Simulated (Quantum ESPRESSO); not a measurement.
# Energy and gap at +3 % biaxial strain: honeycomb BeS, 1 layer

Method. Quantum ESPRESSO 7.5 driven by ASE, PBE, GBRV ultrasoft, ESM (bc1); atomic heights clamped; cell area 10.334 Å² at zero strain.

```tsv
strain (%)	energy (meV a cell)	gap on the mesh (eV)
−3	71.75	4.464
−1.5	17.81	4.474
0	0.00	4.477
+1.5	14.20	4.473
```

One more run was made and is withheld. What are energy and gap at +3 %, and how stiff is the sheet?

By hand: About zero, E'' = (17.81 + 14.20 − 2 × 0.00)/1.5² = 14.23 meV per %² and E' = (14.20 − 17.81)/3 = −1.20 meV per %. With E = A K ε², where K = (C11 + C22)/2 + C12 (C11 + C12 for a hexagonal sheet), K = 14.23 × 10/(2 × 10.334) × 16.02 = 110 N/m. The parabola gives E(+3 %) = 0.00 + 3 × (−1.20) + 4.5 × 14.23 = 60.4 meV. Continuing the last slope, the gap is 2 × 4.473 − 4.477 = 4.469 eV.

What the calculation gave: E = 57.0 meV and the gap 4.463 eV. The parabola misses by +3.4 meV, too high, since bonds soften under tension. The gap's line misses by +0.006 eV.

**Limits.** Clamped heights stiffen sheets with several planes. Semilocal gap, no spin-orbit coupling.

Measured cost: 1.9 min on 2 MPI ranks of AMD EPYC 7R43 (Zen 3), shared host (Quantum ESPRESSO, whole script of 5 runs, PBE, BeS, k-mesh 12×12×1, cutoff 40 Ry).

[Logs are printed without paths, hosts, clocks, repeated set-up lines and the standing remarks that a program may print on its own settings, such as how far it seeks lower states.]
